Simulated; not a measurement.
## The 2H-MoSTe monolayer under a gate

How does the 2H-MoSTe monolayer take up charge from its gate?

Program: an electronic-structure code. Level of theory: plane-wave DFT, PBE-D3(BJ), built-in PAW. Results are calculated unless marked as measured.

## (1) Set-up

The cell holds 3 atoms: 1 Te, 1 Mo and 1 S. Its edges and angles: a = 3.365 Å, b = 3.365 Å, c = 37.999 Å, α = 90.0°, β = 90.0°, γ = 120.0°. Vacuum lies along c.

## (2) Relaxing the slab

The starting cell is a guess, so the in-plane lattice and the atoms are relaxed first, with the slab cut off from its images along the normal.

input.yaml reads:

```yaml
crystal:
  lattice:
    - [3.365, 0.0, 0.0]
    - [-1.6825, 2.9141754837, 0.0]
    - [0.0, 0.0, 37.999351553]
  atoms:
    - { symbol: Te, position: [0.3333333333, 0.6666666667, 0.4539551149] }
    - { symbol: Mo, position: [0.0, 0.0, 0.5065045491] }
    - { symbol: S, position: [0.3333333333, 0.6666666667, 0.5460448851] }
  periodic: [true, true, false]
kpoints:
  mp_grid: { grid: [12, 12, 1] }
hamiltonian:
  xc: pbe
  dispersion: d3bj
scf:
  occupations: { method: fermi_dirac, width: 0.05 }
  convergence: { dr2_threshold: 1.0e-09 }
relax:
  f_tol: 0.004
  max_steps: 90
  cell: {}
output:
  write_potential: true
  write_density: true
  volumetric_format: npy
```

Run with:

```sh
dft run input.yaml --threads 4 --pin off --max-ram 8192MiB --backend cpu --events-out ev --progress --plain --runs-dir out
```

Numbers of over 12 decimals in the logs are rounded to 6 here.

What it wrote:

```text
Warning: relax.cell: scf.convergence.dr2_threshold = 1e-9 eV is looser than the 1.64624868024e-10 eV advised for a relaxation that steers and ends on the stress (1e-10 eV for each atom of the cell: 3, times the square of relax.cell.stress_2d_tol = 0.05 N/m over 13.5 Å (the atoms' height at the walk's start and 5 Å past either face), 3.704e-2 GPa, over a crystal's default 0.05). What an SCF threshold leaves in a stress goes as its square root, and in the free energy as the threshold itself, and one threshold admits the most on a small cell: [figures from the program's tests cut] Set scf.convergence.dr2_threshold to 1.64624868024e-10 eV or tighter. [rest of the remark cut]
Engine: dft, aarch64-unknown-linux-gnu
Pseudopotentials: kind: paw
Pseudopotential: Te, paw, valence charge 16, recommended cutoff 420 eV (normal), Te.paw
Pseudopotential: Mo, paw, valence charge 14, recommended cutoff 420 eV (normal), Mo.paw
Pseudopotential: S, paw, valence charge 6, recommended cutoff 420 eV (normal), S.paw
Functional definition: PBE
  parameter kappa = 0.804
  parameter beta = 0.066725
  exchange = pbe_x(kappa = kappa, mu = beta*pi^2/3)
  correlation = pbe_c(beta = beta)
Crystal: 3 atoms, lattice volume = 372.629 Å³
Basis set: ecut = 420 eV, 7363 PW (Γ), exchange–correlation on 48×48×512 points (8 copies of the dense FFT grid, shifted against one another)
Bands: 22, of which v1, the nominal top of the filled ones, is band 18 counted from 1 (17 counted from 0)
Symmetry: 6 space group operations
Space group: P3m1 (ITA 156), of the structure as read, at distance tolerance 7.2e-5 Å
k-points: 19 of 144 (time reversal used)
Non-local potential: Te, projectors of the file, l = 0: 2, l = 1: 2, l = 2: 2, l = 3: 2
Non-local potential: Mo, projectors of the file, l = 0: 3, l = 1: 2, l = 2: 2, l = 3: 1
Non-local potential: S, projectors of the file, l = 0: 2, l = 1: 2, l = 2: 2
PAW form: soft (Blöchl's): semilocal exchange-correlation on the pseudo side does not see the compensation charge
PAW one-centre angular grid: Te, 590 points (default); XC on 64 Gauss nodes
PAW one-centre angular grid: Mo, 590 points (default); XC on 64 Gauss nodes
PAW one-centre angular grid: S, 110 points (default); XC on 64 Gauss nodes
Initial density: superposition of atomic densities (neutral atoms: chi_scale 0, normalization atom), corrected by the library's trained network
Initial wavefunctions: pseudopotential atomic-orbital guess
Functional: x = pbe(κ = 0.804, μ = 0.219515), c = pbe(β = 0.066725)
SCF iter   1: F=—  HF=-12840.552602 eV  |F-HF|=—  |Δ(HF+E_count)|=         —  Δρ=2.55e-3  dr2=4.64e-2  ethr=1.77e-3  ⟨swp⟩=15.7  Hψ=3587  notcnv=0
preconditioner: auto → Resta (q_TF=auto, 1.848 Å⁻¹)  ε∞=2.3  [insulator: Δε(μ)=0.968 eV  Ē_g=7.107 eV  σ=0.050 eV  W_gap=1.00  n_scr=22 (ndim 8)  ℏωp=8.2 eV  f_vac=0.799  D(μ)=0.00/eV (n_scr^D=0)  ε∞_Penn≈2.3  vacuum switching on, ρ_ref=3.7e-3 e/Å³]
SCF iter   2: F=—  HF=-12840.568458 eV  |F-HF|=—  |Δ(HF+E_count)|=   1.59e-2  Δρ=2.46e-3  dr2=2.08e-1  ethr=1.29e-4  ⟨swp⟩=4.6  Hψ=1107  notcnv=0
SCF iter   3: F=—  HF=-12840.554732 eV  |F-HF|=—  |Δ(HF+E_count)|=   1.37e-2  Δρ=1.05e-3  dr2=8.24e-3  ethr=1.29e-4  ⟨swp⟩=3.3  Hψ=660  notcnv=0
SCF iter   4: F=—  HF=-12840.555912 eV  |F-HF|=—  |Δ(HF+E_count)|=   1.18e-3  Δρ=2.74e-4  dr2=5.52e-4  ethr=2.29e-5  ⟨swp⟩=2.0  Hψ=553  notcnv=0
SCF iter   5: F=—  HF=-12840.556099 eV  |F-HF|=—  |Δ(HF+E_count)|=   1.87e-4  Δρ=6.84e-5  dr2=3.40e-5  ethr=1.53e-6  ⟨swp⟩=3.2  Hψ=811  notcnv=0
SCF iter   6: F=—  HF=-12840.556066 eV  |F-HF|=—  |Δ(HF+E_count)|=   3.26e-5  Δρ=4.69e-5  dr2=2.94e-5  ethr=9.44e-8  ⟨swp⟩=3.4  Hψ=806  notcnv=0
SCF iter   7: F=—  HF=-12840.556065 eV  |F-HF|=—  |Δ(HF+E_count)|=   7.79e-7  Δρ=1.25e-5  dr2=2.10e-6  ethr=8.18e-8  ⟨swp⟩=2.5  Hψ=583  notcnv=0
SCF iter   8: F=—  HF=-12840.556066 eV  |F-HF|=—  |Δ(HF+E_count)|=   1.15e-6  Δρ=4.28e-6  dr2=1.15e-7  ethr=5.82e-9  ⟨swp⟩=2.9  Hψ=692  notcnv=0
SCF iter   9: F=—  HF=-12840.556067 eV  |F-HF|=—  |Δ(HF+E_count)|=   2.14e-7  Δρ=1.18e-6  dr2=7.72e-9  ethr=3.20e-10  ⟨swp⟩=3.3  Hψ=930  notcnv=0
SCF iter  10: F=—  HF=-12840.556067 eV  |F-HF|=—  |Δ(HF+E_count)|=   8.66e-9  Δρ=4.20e-7  dr2=1.92e-9  ethr=2.14e-11  ⟨swp⟩=3.1  Hψ=898  notcnv=0
SCF iter  11: F=-12840.556067 eV  HF=-12840.556067 eV  |F-HF|=1.82e-10  |Δ(HF+E_count)|=  4.53e-10  Δρ=1.16e-7  dr2=7.42e-11  ethr=2.78e-12  ⟨swp⟩=12.6  Hψ=3272  notcnv=0
SCF 1 converged in 11 iterations: F = -12840.556067 eV  dr2 = 7.42e-11
  greatest PAW one-centre occupation: 0.998 electrons in one spin orbital (limit 2), on the Mo atom at site 1 (counted from 0), in its partial waves of l = 0
relax step   1: F+E_penalty+E_count = -12840.55606665 eV  Δ(F+E_penalty+E_count) = +0.000e0 eV  max|allowed force component| = 1.147e0 eV/Å  Δτ_max = 0.0000 Å  P = -3.345 N/m  Ω = 372.629 Å³  fix = [c, alpha, beta]  reactions: c +0.000 N/m  (11 SCF iters, accepted)
Crystal: 3 atoms, lattice volume = 367.144 Å³
Basis set: ecut = 420 eV, 7291 PW (Γ), exchange–correlation on 48×48×512 points (8 copies of the dense FFT grid, shifted against one another)
Initial density: handed on by an earlier stage of this run
Initial wavefunctions: those handed on with the density
iter 1 solved again at ethr=5.61e-4 eV; its pass at ethr=3.10e-3 eV (dr2=2.02e-1 eV) is discarded
SCF iter   1: F=—  HF=-12840.421655 eV  |F-HF|=—  |Δ(HF+E_count)|=         —  Δρ=5.74e-3  dr2=2.06e-1  ethr=5.61e-4  ⟨swp⟩=2.0  Hψ=3743  notcnv=0
preconditioner: auto → Resta (q_TF=auto, 1.853 Å⁻¹)  ε∞=2.2  [insulator: Δε(μ)=0.853 eV  Ē_g=7.613 eV  σ=0.050 eV  W_gap=1.00  n_scr=22 (ndim 8)  ℏωp=8.2 eV  f_vac=0.808  D(μ)=0.00/eV (n_scr^D=0)  ε∞_Penn≈2.2  vacuum switching on, ρ_ref=4.2e-3 e/Å³]
SCF iter   2: F=—  HF=-12840.424804 eV  |F-HF|=—  |Δ(HF+E_count)|=   3.15e-3  Δρ=4.71e-3  dr2=2.29e-1  ethr=5.61e-4  ⟨swp⟩=3.1  Hψ=721  notcnv=0
SCF iter   3: F=—  HF=-12840.392273 eV  |F-HF|=—  |Δ(HF+E_count)|=   3.25e-2  Δρ=1.95e-3  dr2=8.91e-3  ethr=5.61e-4  ⟨swp⟩=2.7  Hψ=666  notcnv=0
SCF iter   4: F=—  HF=-12840.396567 eV  |F-HF|=—  |Δ(HF+E_count)|=   4.29e-3  Δρ=1.24e-3  dr2=2.53e-2  ethr=2.47e-5  ⟨swp⟩=2.5  Hψ=976  notcnv=0
SCF iter   5: F=—  HF=-12840.394190 eV  |F-HF|=—  |Δ(HF+E_count)|=   2.38e-3  Δρ=5.46e-4  dr2=2.90e-3  ethr=2.47e-5  ⟨swp⟩=2.8  Hψ=657  notcnv=0
SCF iter   6: F=—  HF=-12840.393791 eV  |F-HF|=—  |Δ(HF+E_count)|=   3.99e-4  Δρ=1.69e-4  dr2=2.96e-4  ethr=8.06e-6  ⟨swp⟩=3.7  Hψ=813  notcnv=0
SCF iter   7: F=—  HF=-12840.393766 eV  |F-HF|=—  |Δ(HF+E_count)|=   2.46e-5  Δρ=5.42e-5  dr2=3.05e-5  ethr=8.23e-7  ⟨swp⟩=2.7  Hψ=678  notcnv=0
[...]
Crystal: 3 atoms, lattice volume = 365.479 Å³
Basis set: ecut = 420 eV, 7267 PW (Γ), exchange–correlation on 48×48×512 points (8 copies of the dense FFT grid, shifted against one another)
iter 1 solved again at ethr=3.36e-4 eV; its pass at ethr=3.10e-3 eV (dr2=1.21e-1 eV) is discarded
SCF iter   1: F=—  HF=-12840.652439 eV  |F-HF|=—  |Δ(HF+E_count)|=         —  Δρ=4.40e-3  dr2=1.22e-1  ethr=3.36e-4  ⟨swp⟩=2.2  Hψ=3549  notcnv=0
preconditioner: auto → Resta (q_TF=auto, 1.854 Å⁻¹)  ε∞=2.2  [insulator: Δε(μ)=1.216 eV  Ē_g=7.402 eV  σ=0.050 eV  W_gap=1.00  n_scr=22 (ndim 8)  ℏωp=8.2 eV  f_vac=0.799  D(μ)=0.00/eV (n_scr^D=0)  ε∞_Penn≈2.2  vacuum switching on, ρ_ref=4.0e-3 e/Å³]
SCF iter   2: F=—  HF=-12840.655879 eV  |F-HF|=—  |Δ(HF+E_count)|=   3.44e-3  Δρ=3.62e-3  dr2=1.76e-1  ethr=3.36e-4  ⟨swp⟩=3.7  Hψ=788  notcnv=0
SCF iter   3: F=—  HF=-12840.636137 eV  |F-HF|=—  |Δ(HF+E_count)|=   1.97e-2  Δρ=1.55e-3  dr2=8.93e-3  ethr=3.36e-4  ⟨swp⟩=2.9  Hψ=747  notcnv=0
SCF iter   4: F=—  HF=-12840.638398 eV  |F-HF|=—  |Δ(HF+E_count)|=   2.26e-3  Δρ=1.15e-3  dr2=2.93e-2  ethr=2.48e-5  ⟨swp⟩=3.2  Hψ=958  notcnv=0
SCF iter   5: F=—  HF=-12840.636067 eV  |F-HF|=—  |Δ(HF+E_count)|=   2.33e-3  Δρ=2.59e-4  dr2=2.30e-4  ethr=2.48e-5  ⟨swp⟩=2.5  Hψ=614  notcnv=0
SCF iter   6: F=—  HF=-12840.636047 eV  |F-HF|=—  |Δ(HF+E_count)|=   1.96e-5  Δρ=6.99e-5  dr2=2.53e-5  ethr=6.39e-7  ⟨swp⟩=4.1  Hψ=996  notcnv=0
SCF iter   7: F=—  HF=-12840.636002 eV  |F-HF|=—  |Δ(HF+E_count)|=   4.47e-5  Δρ=1.66e-5  dr2=1.58e-6  ethr=7.03e-8  ⟨swp⟩=2.7  Hψ=659  notcnv=0
SCF iter   8: F=—  HF=-12840.635995 eV  |F-HF|=—  |Δ(HF+E_count)|=   7.56e-6  Δρ=3.64e-6  dr2=7.28e-8  ethr=4.38e-9  ⟨swp⟩=3.4  Hψ=869  notcnv=0
SCF iter   9: F=—  HF=-12840.635995 eV  |F-HF|=—  |Δ(HF+E_count)|=   5.73e-8  Δρ=9.85e-7  dr2=4.39e-9  ethr=2.02e-10  ⟨swp⟩=3.6  Hψ=1018  notcnv=0
SCF iter  10: F=-12840.635995 eV  HF=-12840.635995 eV  |F-HF|=5.60e-10  |Δ(HF+E_count)|=   2.00e-9  Δρ=2.37e-7  dr2=3.00e-10  ethr=2.78e-12  ⟨swp⟩=13.1  Hψ=3465  notcnv=0
SCF 3 converged in 10 iterations: F = -12840.635995 eV  dr2 = 3.00e-10
relax step   3: F+E_penalty+E_count = -12840.63599496 eV  Δ(F+E_penalty+E_count) = -7.993e-2 eV  max|allowed force component| = 2.758e-1 eV/Å  Δτ_max = 0.0498 Å  P = -0.699 N/m  Ω = 365.479 Å³  energy of the carried Pulay correction = +1.947e-4 eV  fix = [c, alpha, beta]  reactions: c -0.000 N/m  (10 SCF iters, accepted)
[...]
relax step   4: F+E_penalty+E_count = -12840.63996615 eV  Δ(F+E_penalty+E_count) = -3.971e-3 eV  max|allowed force component| = 4.494e-2 eV/Å  Δτ_max = 0.0183 Å  P = +0.071 N/m  Ω = 364.349 Å³  energy of the carried Pulay correction = +2.258e-4 eV  fix = [c, alpha, beta]  reactions: c +0.000 N/m  (9 SCF iters, accepted)
[...]
relax step   5: F+E_penalty+E_count = -12840.64006582 eV  Δ(F+E_penalty+E_count) = -9.967e-5 eV  max|allowed force component| = 3.139e-3 eV/Å  Δτ_max = 0.0030 Å  P = +0.001 N/m  Ω = 364.280 Å³  energy of the carried Pulay correction = +2.277e-4 eV  fix = [c, alpha, beta]  reactions: c +0.000 N/m  (8 SCF iters, accepted)
Initial wavefunctions: pseudopotential atomic-orbital guess (no wavefunctions were taken with the density)
iter 1 solved again at ethr=1.54e-7 eV; its pass at ethr=3.10e-3 eV (dr2=5.55e-5 eV) is discarded
SCF iter   1: F=—  HF=-12840.639891 eV  |F-HF|=—  |Δ(HF+E_count)|=         —  Δρ=1.26e-5  dr2=8.20e-8  ethr=1.54e-7  ⟨swp⟩=6.7  Hψ=5707  notcnv=0
preconditioner: auto → Resta (q_TF=auto, 1.855 Å⁻¹)  ε∞=2.2  [insulator: Δε(μ)=1.190 eV  Ē_g=7.401 eV  σ=0.050 eV  W_gap=1.00  n_scr=22 (ndim 8)  ℏωp=8.3 eV  f_vac=0.801  D(μ)=0.00/eV (n_scr^D=0)  ε∞_Penn≈2.2  vacuum switching on, ρ_ref=4.0e-3 e/Å³]
SCF iter   2: F=—  HF=-12840.639829 eV  |F-HF|=—  |Δ(HF+E_count)|=   6.18e-5  Δρ=6.28e-6  dr2=2.21e-8  ethr=2.28e-10  ⟨swp⟩=4.6  Hψ=1235  notcnv=0
SCF iter   3: F=—  HF=-12840.639829 eV  |F-HF|=—  |Δ(HF+E_count)|=   3.75e-8  Δρ=1.90e-6  dr2=1.21e-7  ethr=6.14e-11  ⟨swp⟩=2.7  Hψ=820  notcnv=0  recentre
SCF iter   4: F=—  HF=-12840.639829 eV  |F-HF|=—  |Δ(HF+E_count)|=   8.72e-9  Δρ=1.06e-6  dr2=5.06e-9  ethr=6.14e-11  ⟨swp⟩=3.1  Hψ=681  notcnv=0
SCF iter   5: F=-12840.639829 eV  HF=-12840.639829 eV  |F-HF|=8.19e-10  |Δ(HF+E_count)|=  6.08e-10  Δρ=2.26e-7  dr2=8.36e-11  ethr=2.78e-12  ⟨swp⟩=14.8  Hψ=4093  notcnv=0
SCF 6 converged in 5 iterations: F = -12840.639829 eV  dr2 = 8.36e-11
relax step   6: F+E_penalty+E_count = -12840.63982882 eV  Δ(F+E_penalty+E_count) = +2.370e-4 eV  max|allowed force component| = 3.094e-3 eV/Å  Δτ_max = 0.0000 Å  P = +0.002 N/m  Ω = 364.280 Å³  fix = [c, alpha, beta]  reactions: c +0.000 N/m  stress off target by 1.80e-3 N/m on what of the cell is left free  SCF on the basis re-selected at this cell (its energy is not comparable with the rows above)  (5 SCF iters)
basis re-selected at this cell: Δ(F+E_penalty+E_count) = +2.370e-4 eV, ΔP = +0.001 N/m vs the last step (what re-selecting the basis moved, of the pressure what is left beyond the Pulay correction that the steps carried, after the strain that the cell walked since its last selection, with what the two solves' SCF thresholds leave and, on support functions, any second-order correction that the steps lacked; it is no m [...]
SCF converged after 5 iterations
Free energy (F): -12840.639829 eV
Harris-Foulkes:  -12840.639829 eV  (|F-HF|=8.19e-10)
Internal energy: -12840.639828 eV  (E = F + TS)
E sigma→0 (E₀):  -12840.639828 eV
Entropy (-TS):   -0.000001 eV (-0.000 meV/atom)
Fermi energy:    -4.596757 eV
--- Per-component energies (eV) ---
  E_band       = -973.806139
  E_kinetic    = 730.141084
  E_local      = -99076.206400  (includes V_loc(G=0)·N_el)
  E_nonlocal   = -138.603302
  E_hartree    = 49230.814628
  E_xc         = -405.592954
  E_vxc        = -421.564671  (∫ρ·V_xc dr)
  E_paw        = -8464.219538  (= ΣΔE_a)
  E_vpaw       = -529.201292  (= ΣTr[D̂ρ^β])
  E_aug_tail   = -0.000149  (compensation charges beyond the density's cutoff)
  E_ewald      = 45284.109410
  E_disp       = -1.082607  (pairwise vdW)
  E_smearing   = -0.000001  (= −TS)
  E_closure    = -0.000000  (closes the sum)
  Σ components = -12840.639829   (vs F -12840.639829, Δ=0.00e0)
--- Forces (eV/Å), atoms counted from 1 ---
  atom   1  Te    -0.00000000    -0.00000000     0.00045257
  atom   2  Mo     0.00000000     0.00000000     0.00264048
  atom   3  S      0.00000000    -0.00000000    -0.00309445
  max |Σ_I F_I| component: 1.40e-6 eV/Å
--- 2D stress c σ (N/m, compression-positive) ---
        0.001803      -0.000000       0.000000
        0.000000       0.001803      -0.000000
        0.000000      -0.000000       0.000000
  P = ½ c Tr σ = 0.0018 N/m
--- Band table (eV; the first three rows and the last of 19) ---
  k-point 0: bands = [... 14 lower, -7.7568, -6.0870, -6.0870, -5.1646, -2.5565, -2.5565, -1.4269, -1.4269]
  k-point 1: bands = [... 14 lower, -7.5912, -6.2419, -6.1730, -5.1852, -2.6973, -2.5021, -2.0895, -1.5690]
  k-point 2: bands = [... 14 lower, -7.6798, -6.6337, -6.3013, -5.3854, -3.2168, -2.7028, -2.5863, -1.6875]
  k-point 18: bands = [... 14 lower, -8.5817, -8.3234, -7.2638, -5.4869, -3.9741, -3.0130, -2.2512, -0.8938]
  the weakly bound empty levels are not read free of the cell's end (no_gap_told)
--- Relaxed structure (5 steps of the walk, 4 accepted, 1 SCFs on fresh bases) ---
  F+E_penalty+E_count = -12840.63982882 eV   max|allowed force component| = 3.094e-3 eV/Å   (the final SCF, on the basis selected at the relaxed cell)
  cell:  # Å, volume = 364.2803 Å³
    - [3.327089, 0, 0]
    - [-1.663545, 2.881344, 0]
    - [0, 0, 37.999351553]
  atoms:
    - { symbol: Te, position: [0.333333, 0.666667, 0.455669] }
    - { symbol: Mo, position: [0, -3.700743415524894e-17, 0.505956] }
    - { symbol: S, position: [0.333333, 0.666667, 0.544879] }
```

Run time: 27 s. Hardware: 4 threads of Arm Neoverse V1, shared host; peak memory 0.7 GiB; 1.7 min of CPU time.

Step by step:

| step | energy less that of the first step (eV) | largest force component (eV/Å) | volume (Å³) |
| --- | --- | --- | --- |
| 1 | 0.0000 | 1.1466 | 372.63 |
| 2 | 0.1623 | 2.9070 | 367.14 |
| 3 | -0.0799 | 0.2758 | 365.48 |
| 4 | -0.0839 | 0.0449 | 364.35 |
| 5 | -0.0840 | 0.0031 | 364.28 |
| 6* | -0.0838 | 0.0031 | 364.28 |

Relaxation steps marked * repeat the geometry before them on a plane-wave basis chosen anew for their cell, so energy and pressure can jump there. Relaxation step 2 was tried and not accepted.

The run keeps the 6 symmetry operations that it works with, so distortions that break them were not tested.

| cell as run | before | after | change |
| --- | --- | --- | --- |
| a (Å) | 3.365 | 3.327 | -1.1 % |
| b (Å) | 3.365 | 3.327 | -1.1 % |

The atoms that moved most (Å, along periodic axes as changes of fractional coordinates times the final cell, across vacuum about the mean position):

| atom | dx | dy | dz | length |
| --- | --- | --- | --- | --- |
| Te1 | 0.000 | 0.000 | 0.065 | 0.065 |
| S3 | 0.000 | 0.000 | -0.044 | 0.044 |
| Mo2 | 0.000 | 0.000 | -0.021 | 0.021 |

The relaxed structure:

```xyz
3
Lattice="3.3271 0.0000 0.0000 -1.6635 2.8813 0.0000 0.0000 0.0000 37.9994" Properties=species:S:1:pos:R:3
Te    0.0000    1.9209   17.3151
Mo    0.0000    0.0000   19.2260
S     0.0000    1.9209   20.7051
```

The lattice constant a goes from 3.365 to 3.327 Å.

(Part 1 of 3 ends here.)

[Logs are printed without paths, hosts, clocks, repeated set-up lines and the standing remarks that a program may print on its own settings, such as how far it seeks lower states.]

[Hosts, paths, dates, database ids (printed as entryN), source tags and the programs' standing remarks are cut or masked in the printed files.]

[Maps of the electrostatic potential energy from the program leave out the sawtooth potential of an applied field or a dipole correction, so their vacuum need not be flat; planar profiles and work functions include it.]
